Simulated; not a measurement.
# Electron–phonon scattering in CuSiW in the AlB2 type, part 3 of 4

The plan: relax CuSiW in the AlB2 type, check its phonons, and, if the lattice is stable, compute its Eliashberg function and ρ(T).

DFT PBEsol, scalar-relativistic, plane waves, PAW; PAW set soft_1.

So far. Step 6 (Phonons: q 2×2×2, k 4×4×6): Among the solved wavevectors the lowest mode, translations apart, is -56.4 cm⁻¹, imaginary. Step 7 (Phonons by linear response: q 3×3×3, k 6×6×9): Among the solved wavevectors the lowest mode, translations apart, is 49.1 cm⁻¹, so these are real on this k mesh. This mesh lacks the wavevector at which the coarser one was unstable. The relaxed cell has a = 4.103, c = 2.674 Å (conventional setting).

The structure was built from a prototype and need not be the compound's stable phase.

## Step 8: Coupling and resistivity: q 3×3×3, k 6×6×9, scattering 12×12×12

Phonons, couplings and the Boltzmann equation in one run.

input.yaml reads:

```yaml
crystal:
  lattice:
    - [4.1033319662, 0.0, 0.0]
    - [-2.0516659831, 3.5535897229, 0.0]
    - [0.0, 0.0, 2.6735831561]
  atoms:
    - { symbol: W, position: [0.0, 0.0, 0.0] }
    - { symbol: Si, position: [0.3333333333, 0.6666666667, 0.5] }
    - { symbol: Cu, position: [0.6666666667, 0.3333333333, 0.5] }
kpoints:
  mp_grid: { grid: [6, 6, 9] }
hamiltonian:
  xc: pbesol
  pseudopotentials: { kind: paw, paw: { folder: soft_1 }, xc_functional: pbe }
scf:
  occupations: { method: methfessel_paxton, width: 0.2 }
output:
  eigenvalues: true
phonons:
  method: dfpt
  qmesh: [3, 3, 3]
  temperatures: { t_max: 1000, t_step: 50 }
  qpath:
    path:
      - [[0.0, 0.0, 0.0], [0.5, 0.0, 0.0], [0.33333333, 0.33333333, 0.0], [0.0, 0.0, 0.0], [0.0, 0.0, 0.5], [0.5, 0.0, 0.5], [0.33333333, 0.33333333, 0.5], [0.0, 0.0, 0.5]]
      - [[0.5, 0.0, 0.5], [0.5, 0.0, 0.0]]
      - [[0.33333333, 0.33333333, 0.5], [0.33333333, 0.33333333, 0.0]]
    npoints: 10
  electrical_resistivity:
    mesh: [12, 12, 12]
    temperatures: [20.0, 50.0, 77.0, 100.0, 150.0, 200.0, 300.0, 400.0, 600.0, 800.0]
  superconductivity: { mesh: [12, 12, 12] }
```

Started as:

```bash
dft run input.yaml --threads 4 --pin off --max-ram 12288MiB --backend cpu --events-out ev --progress --plain --runs-dir out
```

Numbers of over 12 decimals in the logs are rounded to 6 here.

What it wrote:

```text
[...]
Crystal: 3 atoms, lattice volume = 38.985 Å³
Basis set: ecut = 420 eV, 765 PW (Γ), exchange–correlation on 60×60×36 points (8 copies of the dense FFT grid, shifted against one another)
Bands: 23, of which v1, the nominal top of the filled ones, is band 19 counted from 1 (18 counted from 0)
Symmetry: 12 space group operations
k-points: 35 of 324 (time reversal used)
[...]
SCF iter   1: F=—  HF=-17468.899999 eV  |F-HF|=—  |Δ(HF+E_count)|=         —  Δρ=1.64e-1  dr2=7.31e0  ethr=3.10e-3  ⟨swp⟩=5.1  Hψ=3243  notcnv=0
[...]
SCF iter  10: F=-17467.740634 eV  HF=-17467.740634 eV  |F-HF|=3.64e-12  |Δ(HF+E_count)|=  3.64e-12  S|Δr|=    0.00e0  Δρ=2.05e-7  dr2=7.66e-12  ethr=1.00e-12  ⟨swp⟩=4.3  Hψ=3861  notcnv=0
SCF 1 converged in 10 iterations: F = -17467.740634 eV  dr2 = 7.66e-12
[...]
SCF iter   1: F=—  HF=-17468.899999 eV  |F-HF|=—  |Δ(HF+E_count)|=         —  Δρ=1.64e-1  dr2=7.31e0  ethr=3.10e-3  ⟨swp⟩=5.1  Hψ=3243  notcnv=0
[...]
SCF iter  10: F=-17467.740634 eV  HF=-17467.740634 eV  |F-HF|=0.00e0  |Δ(HF+E_count)|=  3.64e-12  S|Δr|=    0.00e0  Δρ=2.05e-7  dr2=7.68e-12  ethr=1.00e-12  ⟨swp⟩=2.0  Hψ=2373  notcnv=0
SCF 2 converged in 10 iterations: F = -17467.740634 eV  dr2 = 7.68e-12
[...]
SCF converged after 10 iterations
[...]
Free energy (F): -17467.740634 eV
[...]
Internal energy: -17467.746521 eV  (E = F + TS)
E sigma→0 (E₀):  -17467.742106 eV
Entropy (-TS):   0.005887 eV (1.962 meV/atom)
Fermi energy:    18.336586 eV
[...]
--- Band table (eV; the first three rows and the last of 35) ---
  k-point 0: bands = [... 15 lower, 14.9228, 14.9228, 18.7695, 20.6970, 20.6970, 20.7209, 20.7209, 24.6658]
  k-point 1: bands = [... 15 lower, 15.3101, 15.3101, 18.9285, 18.9929, 18.9929, 22.5489, 22.5489, 22.6724]
  k-point 2: bands = [... 15 lower, 15.8651, 16.3092, 17.6719, 17.6719, 19.3887, 20.4342, 23.4565, 23.4565]
  k-point 34: bands = [... 15 lower, 15.6419, 16.0605, 16.4866, 18.9931, 19.8698, 20.4721, 20.9247, 22.4683]
[...]
ASR residual: 1.834e-4 → 0.000e0 eV/Å²; symmetrization residual: 4.784e-7 eV/Å²
  ASR residual per site (eV/Å²): 9.39e-5 8.37e-5 1.83e-4
  Γ frequencies (cm⁻¹): 0.00 0.00 0.00 141.01 153.02 207.08 207.08 362.14 362.14
--- Phonons (arbitrary-q DFPT): 6 irreducible q on the 3×3×3 mesh ---
[...]
interpolated dispersion: 93 rows × 9 modes
[...]
--- Electrical resistivity: potentials and phonons of a 3×3×3 supercell ---
  scattering by harmonic phonons alone, with no dipole-dipole term; scattering by other electrons, impurities, surfaces and spin disorder is left out, and so is spin–orbit coupling
  the resistivity is that of a variational response, whose dependence on the energy is improved iteratively
  at the Fermi level of each mesh (of a tensor a third of its trace):
           mesh   spin    states/(eV spin)  plasma energy (eV)         λ      λ_tr    ħω_log (meV)
       12×12×12                     0.8489              4.9169    0.5330    0.5910          15.252
          6×6×6                     0.8704              4.5328    0.4875    0.5792          15.978
          3×3×3                     0.9989              6.0690    0.7193    0.7740          15.327
  resistivity on the deck's mesh, µΩ·cm:
     T (K)       trace/3  mesh converged            xx            yy            zz    lowest order   relaxation time
     20.00     5.8088e-2              no     7.6169e-2     7.6169e-2     2.1927e-2       1.6152e-1         6.4269e-2
     50.00      1.8597e0              no      2.4196e0      2.4196e0     7.3996e-1        2.5834e0          1.9546e0
     77.00      4.9161e0              no      6.3853e0      6.3853e0      1.9778e0        5.9381e0          5.1189e0
    100.00      7.8393e0              no      1.0164e1      1.0164e1      3.1889e0        9.0246e0          8.1298e0
    150.00      1.4312e1              no      1.8514e1      1.8514e1      5.9092e0        1.5837e1          1.4795e1
    200.00      2.0640e1              no      2.6667e1      2.6667e1      8.5858e0        2.2550e1          2.1319e1
    300.00      3.2850e1              no      4.2382e1      4.2382e1      1.3785e1        3.5622e1          3.3918e1
    400.00      4.4713e1              no      5.7619e1      5.7619e1      1.8901e1        4.8399e1          4.6168e1
    600.00      6.7951e1              no      8.7316e1      8.7316e1      2.9221e1        7.3532e1          7.0185e1
    800.00      9.0813e1              no      1.1627e2      1.1627e2      3.9903e1        9.8364e1          9.3837e1
  mean free path at 20 K (of a tensor a third of its trace): 3278 nm by what each carries, 2230 by the Fermi surface alone
  Hall coefficient in a weak field at 20 K (a third of the trace): -4.010e-11 m³/C (how far it moves between the two finest meshes is not known); by each state's relaxation time: -5.042e-11 m³/C; by a constant relaxation time: 1.458e-10 m³/C
[...]
the resistivity times a path that all electrons share, by the Fermi surface of the deck's mesh alone (a third of the trace): 1.183e-15 Ω·m²
  not converged in the mesh (λ; λ_tr; the resistivity at 20 K by 31.95 %; the resistivity at 50 K by 47.47 %; the resistivity at 77 K by 53.62 %; the resistivity at 100 K by 55.82 %; the resistivity at 150 K by 57.73 %; the resistivity at 200 K by 58.33 %; the resistivity at 300 K by 58.06 %; the resistivity at 400 K by 56.96 %; the resistivity at 600 K by 53.73 %; the resistivity at 800 K by 50.12 %): between neighb [...]
  vibrations of 27 cells: unjudged by the run; compare a larger repeat
  the changes of the potential over all sites missed a rigid shift's by 0.00 % (the site terms' by 0.00 %)
  at the force constants' own smearing the fine mesh and the k-points of their solves give squared frequencies that differ by 20.8 % of the larger at the most, at (0.3333, 0.3333, 0.3333)
--- Superconductivity: potentials and phonons of a 3×3×3 supercell ---
           mesh         λ    ħω_log (meV)  μ* declared at (meV)
       12×12×12    0.5330          15.252               19.771
          6×6×6    0.4875          15.978               20.635
          3×3×3    0.7193          15.327               19.839
  λ by the species' shares of the modes' patterns: W 0.2968, Si 0.0977, Cu 0.1385
  with the Fermi level up to 45.7 meV (the hardest mode) off, states and modes as they are: density of states 0.8276 to 0.8705 /eV of one spin and cell, λ 0.5288 to 0.5333
  transition temperature on the deck's mesh (K), isotropic and anisotropic, restricted to the Fermi surface (FSR) and over the full bandwidth (FBW), and the last with the density of states resolved in a narrower window:
        μ*   McMillan   Allen–Dynes      iso. FSR      iso. FBW    aniso. FSR    aniso. FBW  narrow window
      0.08      3.511         3.612         3.281         3.275         3.872         3.860          3.864
      0.10      2.738         2.809         2.488         2.485         3.071         3.064          3.066
      0.12      2.061         2.110         1.826         1.825         2.389         2.385          2.385
      0.13      1.760         1.800         1.542         1.542         2.090         2.088          2.087
      0.14      1.485         1.517         1.288         1.290         1.818         1.818          1.816
      0.16      1.013         1.033         0.867         0.870         1.353         1.355          1.352
      0.20      0.375         0.382         0.326         0.330         0.696         0.701          0.697
  isotope coefficients −∂ln Tc/∂ln M under μ* = 0.13, the force constants as they are, of the isotropic transitions restricted to the Fermi surface and over the full bandwidth: W 0.275 and 0.275, Si 0.007 and 0.007, Cu 0.070 and 0.070
  gaps at the Fermi level over the full bandwidth under μ* = 0.1, 0.766 K: 0.248 to 1.046 meV
[...]
not converged in the mesh (λ, the transition temperature): between neighbouring meshes, the two finest first, λ moves by 8.53 % and 47.54 % and the anisotropic transition temperature over the full bandwidth at μ* = 0.13 by 24.76 % and 289.40 %; converged means that the two finest part by at most 2.00 % and 5.00 %
  vibrations of 27 cells: unjudged by the run; compare a larger repeat
[...]
```

Run time: 6.6 min. Hardware: 4 threads of Intel Xeon Platinum 8375C at 2.90GHz (Ice Lake), shared host; peak memory 5.7 GiB.

This step gave:

| Property | Result |
| --- | --- |
| resistivity at 300 K | 32.85 μΩ cm, mean of the axes |
| coupling constant λ | 0.533 |
| density of states at the Fermi level | 0.8489 states/eV a spin and cell |
| log mean phonon energy ħω_log | 15.25 meV |
| transport coupling constant λ_tr | 0.6351, 0.6351, 0.503 (xx, yy, zz) |
| Drude plasma energy | 3.969, 3.969, 6.404 eV (xx, yy, zz) |
| resistivity times mean free path | 14.61, 14.61, 6.258 × 10⁻¹⁶ Ω m² (xx, yy, zz) |
| second-moment phonon energy ħω₂ | 19.77 meV |

Resistivity, by row:

```csv
T (K),ρ_xx (μΩ cm),ρ_yy,ρ_zz,"ρ by Ziman's lowest order, mean","ρ by relaxation times, mean",within 2 % of the coarser mesh
20,0.07617,0.07617,0.02193,0.1615,0.06427,no
50,2.42,2.42,0.74,2.583,1.955,no
77,6.385,6.385,1.978,5.938,5.119,no
100,10.16,10.16,3.189,9.025,8.13,no
150,18.51,18.51,5.909,15.84,14.8,no
200,26.67,26.67,8.586,22.55,21.32,no
300,42.38,42.38,13.78,35.62,33.92,no
400,57.62,57.62,18.9,48.4,46.17,no
600,87.32,87.32,29.22,73.53,70.18,no
800,116.3,116.3,39.9,98.36,93.84,no
```

By its own test the run is not converged in the mesh. λ = 0.533 and 32.9 μΩ cm at 300 K. The run's own test puts 58 % between its two finest meshes on the component of the resistivity at 300 K that moves most, so it is not converged. By the run's own test λ moves by 9 % between its two finest scattering meshes. A coarser mesh gave an imaginary mode at a wavevector that this mesh lacks.

## Step 9: Resistivity: scattering mesh 18×18×20

The next rung changes the scattering mesh, which samples the Fermi surface.

Changes to input.yaml since step 8:

```diff
@@ -29,4 +29,4 @@
   electrical_resistivity:
-    mesh: [12, 12, 12]
+    mesh: [18, 18, 20]
     temperatures: [20.0, 50.0, 77.0, 100.0, 150.0, 200.0, 300.0, 400.0, 600.0, 800.0]
-  superconductivity: { mesh: [12, 12, 12] }
+  superconductivity: { mesh: [18, 18, 20] }
```

What it wrote:

```text
[...]
Crystal: 3 atoms, lattice volume = 38.985 Å³
Basis set: ecut = 420 eV, 765 PW (Γ), exchange–correlation on 60×60×36 points (8 copies of the dense FFT grid, shifted against one another)
Bands: 23, of which v1, the nominal top of the filled ones, is band 19 counted from 1 (18 counted from 0)
Symmetry: 12 space group operations
k-points: 35 of 324 (time reversal used)
[...]
0.13      1.489         1.521         1.299         1.302         1.758         1.759          1.758
      0.14      1.237         1.263         1.070         1.073         1.509         1.511          1.509
      0.16      0.814         0.829         0.696         0.700         1.090         1.093          1.090
      0.20      0.270         0.274         0.238         0.242         0.519         0.524          0.520
[...]
vibrations of 27 cells: unjudged by the run; compare a larger repeat
[...]
[key lines of the parts left out:]
SCF converged after 10 iterations
Free energy (F): -17467.740634 eV
Fermi energy:    18.336586 eV
```

Elapsed: 7.9 min, on 4 threads; peak memory 5.7 GiB.

Numbers from this step:

* resistivity at 300 K: 31.52 μΩ cm, mean of the axes
* coupling constant λ: 0.5126
* density of states at the Fermi level: 0.832 states/eV a spin and cell
* log mean phonon energy ħω_log: 15.46 meV
* transport coupling constant λ_tr: 0.6085, 0.6085, 0.4944 (xx, yy, zz)
* Drude plasma energy: 4.001, 4.001, 6.368 eV (xx, yy, zz)
* resistivity times mean free path: 14.47, 14.47, 6.384 × 10⁻¹⁶ Ω m² (xx, yy, zz)
* second-moment phonon energy ħω₂: 19.97 meV

By its own test the run is not converged in the mesh. λ = 0.513 and 31.5 μΩ cm at 300 K, against 0.533 and 32.9 in the run with q 3×3×3, k 6×6×9, scattering 12×12×12 (-3.8 % and -4.0 %). The run's own test puts 15 % between its two finest meshes on the component of the resistivity at 300 K that moves most, more than that change. A coarser mesh gave an imaginary mode at a wavevector that this mesh lacks.

## Step 10: Resistivity: q 3×3×4, k 9×9×12, scattering 12×12×16

The next rung changes the q mesh, which sets the reach of the force constants and couplings; the k mesh of the density and its response; the scattering mesh, which samples the Fermi surface.

Changes to input.yaml since step 9:

```diff
@@ -10,3 +10,3 @@
 kpoints:
-  mp_grid: { grid: [6, 6, 9] }
+  mp_grid: { grid: [9, 9, 12] }
 hamiltonian:
@@ -20,3 +20,3 @@
   method: dfpt
-  qmesh: [3, 3, 3]
+  qmesh: [3, 3, 4]
   temperatures: { t_max: 1000, t_step: 50 }
@@ -29,4 +29,4 @@
   electrical_resistivity:
-    mesh: [18, 18, 20]
+    mesh: [12, 12, 16]
     temperatures: [20.0, 50.0, 77.0, 100.0, 150.0, 200.0, 300.0, 400.0, 600.0, 800.0]
-  superconductivity: { mesh: [18, 18, 20] }
+  superconductivity: { mesh: [12, 12, 16] }
```

What it wrote:

```text
[...]
Crystal: 3 atoms, lattice volume = 38.985 Å³
Basis set: ecut = 420 eV, 765 PW (Γ), exchange–correlation on 60×60×36 points (8 copies of the dense FFT grid, shifted against one another)
Bands: 23, of which v1, the nominal top of the filled ones, is band 19 counted from 1 (18 counted from 0)
Symmetry: 12 space group operations
k-points: 84 of 972 (time reversal used)
[...]
0.13      1.666         1.703         1.456         1.456         1.988         1.987          1.987
      0.14      1.401         1.431         1.212         1.213         1.725         1.725          1.724
      0.16      0.947         0.966         0.809         0.810         1.276         1.277          1.276
      0.20      0.342         0.348         0.298         0.300         0.646         0.649          0.647
[...]
vibrations of 36 cells: unjudged by the run; compare a larger repeat
[...]
[key lines of the parts left out:]
SCF converged after 10 iterations
Free energy (F): -17467.734403 eV
Fermi energy:    18.311477 eV
```

Elapsed: 11 min, on 4 threads; peak memory 6 GiB.

This step gave:

```
zero point energy                                 : 0.1115 eV/cell
highest frequency, solved or plainly interpolated : 369.7 cm⁻¹
Debye temperature (second moment)                 : 411 K
resistivity at 300 K                              : 31.94 μΩ cm, mean of the axes
coupling constant λ                               : 0.5278
density of states at the Fermi level              : 0.8473 states/eV a spin and cell
log mean phonon energy ħω_log                     : 15.09 meV
transport coupling constant λ_tr                  : 0.6288, 0.6288, 0.5025 (xx, yy, zz)
Drude plasma energy                               : 4.002, 4.002, 6.374 eV (xx, yy, zz)
resistivity times mean free path                  : 14.35, 14.35, 6.364 × 10⁻¹⁶ Ω m² (xx, yy, zz)
second-moment phonon energy ħω₂                   : 19.66 meV
```

[end of part 3 of 4]

[Logs are printed without paths, hosts, clocks, repeated set-up lines and the standing remarks that a program may print on its own settings, such as how far it seeks lower states.]

[Hosts, paths, dates, database ids (printed as entryN), source tags and the programs' standing remarks are cut or masked in the printed files.]
